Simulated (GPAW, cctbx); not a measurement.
# FeBi3: deformation density and structure factors from DFT

Question: by how much does bonding change the X-ray structure factors of FeBi3, how firmly does DFT give the change, and what does a routine refinement make of it?

The cell comes from substitution in a known structure type and wasn't matched to any measured phase. All numbers below are calculated.

### 1. Find the equilibrium geometry

The density hangs on the geometry, so cell and atoms are relaxed first, with the symmetry held. The cutoff is set higher than for the density because stress converges slowly with plane waves.

Settings: GPAW 26.7.0, PBE, 570 eV, 7×7×2 k-points (along the axes of the calculation cell), Fermi–Dirac width 0.1 eV, spin-polarised, BFGS to 0.03 eV/Å.

```text
cell
1.0
     3.058000000    0.000000000    0.000000000
    -1.529000000    2.648305685    0.000000000
     0.000000000    0.000000000   10.994000000
Bi Fe
3 1
Direct
0.000000000 0.000000000 0.247600000
0.000000000 0.000000000 0.752400000
0.666666667 0.333333333 0.000000000
0.666666667 0.333333333 0.500000000
```

```console
$ OMP_NUM_THREADS=1 mpirun -n 4 gpaw python run.py > gpaw.log
```

```text
BFGS:    0      -18.683535        4.078971
BFGS:    1      -19.262699        3.298130
BFGS:    2      -20.283102        1.624178
BFGS:    3      -20.778814        0.998327
...
BFGS:   10      -21.693527        0.057648
BFGS:   11      -21.695135        0.035250
BFGS:   12      -21.695323        0.027514
cell  3.4862 3.4862 10.3334  90.00 90.00 120.00
volume 108.761 A^3, largest force 0.015 eV/A, largest stress 0.16 GPa
```

The cell moved far, while the k-mesh and basis were chosen for the start, so the final shape may be somewhat biased.

After 12 steps the volume has changed by +22.2 % and the energy by -3.012 eV; the largest stress left is 0.16 GPa. It took 8.3 min on 4 cores of Arm Neoverse V1 (shared host), peak memory 1.4 GiB.

Relaxed structure: P-6m2 (no. 187), a = 3.4862 Å, b = 3.4862 Å, c = 10.3334 Å, α = 90.00°, β = 90.00°, γ = 120.00°.

```
atom  mult.    x    y       z
 Bi1      2    0    0  0.3139
 Bi2      1  2/3  1/3       0
 Fe1      1  2/3  1/3     1/2
```

### 2. Density and charge transfer

X-rays see the whole electron density, so the PAW density is rebuilt with its core regions. Subtracting spherical free atoms from the same code cancels the cores and leaves the deformation density Δρ, the part due to bonding.

Settings: PBE, 450 eV, 8×8×3 k-points (along the axes of the calculation cell), Fermi–Dirac width 0.1 eV, spin-polarised; primitive cell of 4 atoms.

```console
$ OMP_NUM_THREADS=1 mpirun -n 4 gpaw python run.py > gpaw.log
```

```text
|iter:   1|       0s |  -25.049391 | -0.16 |       |  +3.0044|
|iter:   2|       2s |  -21.790209 | -1.48 | -0.84 |  +2.8838|
|iter:   3|       4s |  -21.514192 | -2.59 | -1.30 |  +2.8799|
...
|iter:  14|      26s |  -21.562312c| -6.71 | -3.78 |  +1.9017|
|iter:  15|      28s |  -21.562306c| -7.35 | -4.11c|  +1.9002|
|iter:  16|      29s |  -21.562305c| -7.63c| -4.60c|  +1.8994|
```

```text
grid (36, 36, 108)  electrons 275.000  moved by bonding 0.560 e
deformation density beyond 0.5 A of the nuclei: max 0.177, min -0.057 e/A^3
atom        x       y       z   Voronoi charge  moment
Bi1    0.0000  0.0000  0.3139      0.105      -0.06
Bi2    0.0000  0.0000  0.6861      0.105      -0.06
Bi3    0.6667  0.3333  0.0000      0.017      -0.01
Fe4    0.6667  0.3333  0.5000     -0.228       2.12
mean inner potential of superposed free atoms 20.700 V
total magnetic moment 1.899 muB
```

Deformation density in a plane through the shortest contact of the Bi atom at the origin, in 0.01 e/Å³ (clipped at ±99); x from -1.6 to 4.4 Å, y from 2.4 down to -2.4 Å:

```text
 -3  -1   3   3   7   .   .   3   0   0   0   0  -1  -1  -1  -1
 -2  -1   2   2   3   7   2  -2  -1   0   0   0   0   0  -2  -2
 -2   0   1   2   3   4   1  -1   0   0   0   0   1   1  -1  -2
 -1   0   0   0   1   2   1   1   0   0  -1   0   1   3   1  -2
 -1  -1  -2  -2  -2  -2  -2   0   1  -2  -2   2   3   3   3   1
 -1  -1   1  -2   .  -2  -3   0   2   1   0   .  10   3   2   2
  0   0   3   .   .   .  -2   1   4   6   .   .   .   4   1   1
  0   0   3  -3   .  -2  -2   1   3   3  10   .   0  -1   0   0
  0   1   1   3   2   0  -2   1   2   2   4   5  -1  -2   0   0
  0   1   0   0  -1  -1  -1   1   2   3   4   3   0   0   0   0
  0   0   0   0  -1  -1   0   0  -1  -1   0   1   1   1   0  -1
  0   0   0   0   0  -1  -1  -2  -2  -2  -3  -3  -1   1  -1  -2
 -1   0   0   0   0  -1  -1   0  -1   .   .  -4  -2   3   2   4
```

Atoms in or within 0.15 Å of the plane: Bi (0.0, 0.0), Fe (2.8, 0.0) Å. Dots mark points within about 0.45 Å of a nucleus; large values next to them are atomic features.

Fe gains most (-0.23 e) and Bi loses most (+0.08 e), in averages over each element's sites, which isn't the order of electronegativity: valence and coordination count too, and Voronoi cells cut space at the midplane whatever the atoms' sizes. Along the shortest contact from the Bi atom at the map's origin, Bi–Fe at 2.78 Å, Δρ is +0.04 e/Å³ at the midpoint; the highest value on the line, +0.17, lies at the edge of the range, 0.5 Å from Fe, and is an atomic rather than a bond feature: little piles up between the atoms. Point values carry grid noise of about 0.01 e/Å³. The cell's moment is 1.90 μB; the largest inside an atomic sphere is 2.12 μB. The run needed 16 iterations, 37 s.

### 3. From the density to structure factors

The Fourier components of Δρ, added to those of the free atoms, give the static X-ray structure factors; the Mott–Bethe relation turns them into the Fourier components V of the potential that fast electrons feel.

```text
static structure factors of the conventional cell: F in electrons, V (Mott-Bethe) in volts
   h  k  l      d  |F| table  |F| free   |F| DFT   change   |V| free  |V| DFT  change %
   0  0  1 10.3334     7.525     7.551     7.659    0.109     1.620    1.131    -30.2
   0  0  2  5.1667     6.763     6.711     6.493   -0.218     0.533    0.289    -45.9
   0  0  3  3.4445   192.420   192.306   192.066   -0.241     9.862    9.983      1.2
   1  0  0  3.0191   128.309   128.240   128.296    0.056     6.890    6.862     -0.4
   1  0  1  2.8980    93.695    93.682    93.472   -0.209     4.251    4.321      1.7
   1  0  2  2.6067   164.255   164.129   164.171    0.042     8.622    8.610     -0.1
   0  0  4  2.5833    85.890    85.787    85.747   -0.039     4.839    4.851      0.2
   1  0  3  2.2704   111.897   111.847   111.759   -0.088     5.234    5.253      0.4
   0  0  5  2.0667    72.850    72.729    72.541   -0.189     3.709    3.743      0.9
   1  0  4  1.9629    86.521    86.401    86.330   -0.071     4.177    4.188      0.3
   1  1  0  1.7431   207.341   207.223   207.335    0.111     8.679    8.664     -0.2
   0  0  6  1.7222   174.184   174.073   173.977   -0.096     7.313    7.325      0.2
   1  1  1  1.7188     3.279     3.192     3.204    0.013     0.588    0.586     -0.3
   1  0  5  1.7054   142.620   142.663   142.697    0.033     5.260    5.256     -0.1
```

The largest X-ray change is -0.24 e on 003, 0.1 % of |F|. For electrons V goes as (Z − F)/g², so a change of F counts against Z − F, which is small at low angle and wherever the atoms' terms cancel: |V| of 002 moves by -45.9 % (0.53 to 0.29 V) against -3.2 % in |F|. The last three rows still change by up to 0.10 e; the table stops while the angles are still low. The tabulated Hartree–Fock atoms differ from the free DFT atoms by up to 0.13 e, so the choice of reference atom matters too.

### 4. Which functional?

The same geometry is run with other functionals, to see whether the bonding signal is larger than the spread between approximations. Free atoms are LDA for LDA and PBE otherwise; meta-GGAs and hybrids keep PBE cores. Any other changed setting is in the row's label.

```
 run  ΔF 003 (e)  ΔF 002 (e)  ΔF 101 (e)  q(Fe) (e)  moved (e)     time
 PBE      -0.241      -0.218      -0.209     -0.228      0.560     37 s
 LDA      -0.256      -0.226      -0.215     -0.234      0.536     35 s
SCAN      -0.078      -0.161      -0.160     -0.132      0.659  1.9 min
```

At the base's settings ΔF(003) spans -0.256 to -0.078 e, a spread of 74 % of the PBE value; over the three listed reflections the spread is at most 74 %, so the sign holds and the size hangs on the functional. The magnetic state differs between the runs (cell moments PBE 1.90, LDA 1.71, SCAN 2.63 μB), and that enters the spread. Times are from shared hosts.

### 5. Refining ordinary atoms against data with bonding

Routine crystallography fits spherical atoms. To see the bias, intensities are simulated from tabulated atoms plus the DFT change ΔF, so that bonding alone can misfit (7076 reflections of the full sphere, merged to the counts below, to 0.4 Å, 1.5 % proportional noise plus counting noise, assumed isotropic U as listed, Δρ smeared by the mean U) and refined with cctbx over different ranges.

```csv
range,data,R1,GooF,U Bi1 (true 0.0029),U Bi2 (true 0.0029),U Fe1 (true 0.0045),largest shift (Å),"Δρ max, min (e/Å³)"
all data,770,0.0036,0.94,0.0029,0.0029,0.0045,0.0000,"0.57, -0.66"
"low resolution, d > 0.84",105,0.0034,1.02,0.0029,0.0029,0.0044,0.0003,"0.25, -0.48"
"high order, d < 0.75",624,0.0036,0.93,0.0029,0.0029,0.0045,0.0000,"0.60, -0.47"
"occupancies free, d > 0.7",171,0.0032,0.94,0.0028,0.0029,0.0050,0.0002,"0.25, -0.41"
```

With all data GooF is 0.94, so at this noise the bonding hardly shows; the top residual peak lies 2.13 Å from Bi and 2.30 Å from Bi. No U is off by more than 3 s.u. at low resolution. With Bi1 held at 1 and the scale free, the other occupancies refine to Bi2 1.002(0.001) and Fe1 1.012(0.004), on sites that are all full: they absorb part of the misfit, and only ratios to the fixed site mean anything.

### 6. Answer

Bonding moves 0.56 e in the primitive cell of FeBi3 and changes the structure factors of the conventional cell in the table above by at most 0.24 e (003, 0.1 %), and among reflections above 2 % of the strongest by up to 3.2 % (002). The shortest bond, Bi–Fe, has Δρ = +0.04 e/Å³ at its midpoint. At the base's settings ΔF(003) spans -0.256 to -0.078 e, a spread of 74 % of the PBE value; over the three listed reflections the spread is at most 74 %, so the sign holds and the size hangs on the functional. With all data GooF is 0.94, so at this noise the bonding hardly shows. Limits: static density, frozen cores, no spin–orbit coupling; a ferromagnetic start is the only order tried, and the real ground state may be antiferromagnetic or insulating.

[Outputs are excerpts: Python notices, other lines and further rows are left out; steps that failed or that the build refused (PBEsol, TPSS) are not shown.]

[Logs are printed without paths, hosts, clocks, repeated set-up lines and the standing remarks that a program may print on its own settings, such as how far it seeks lower states.]
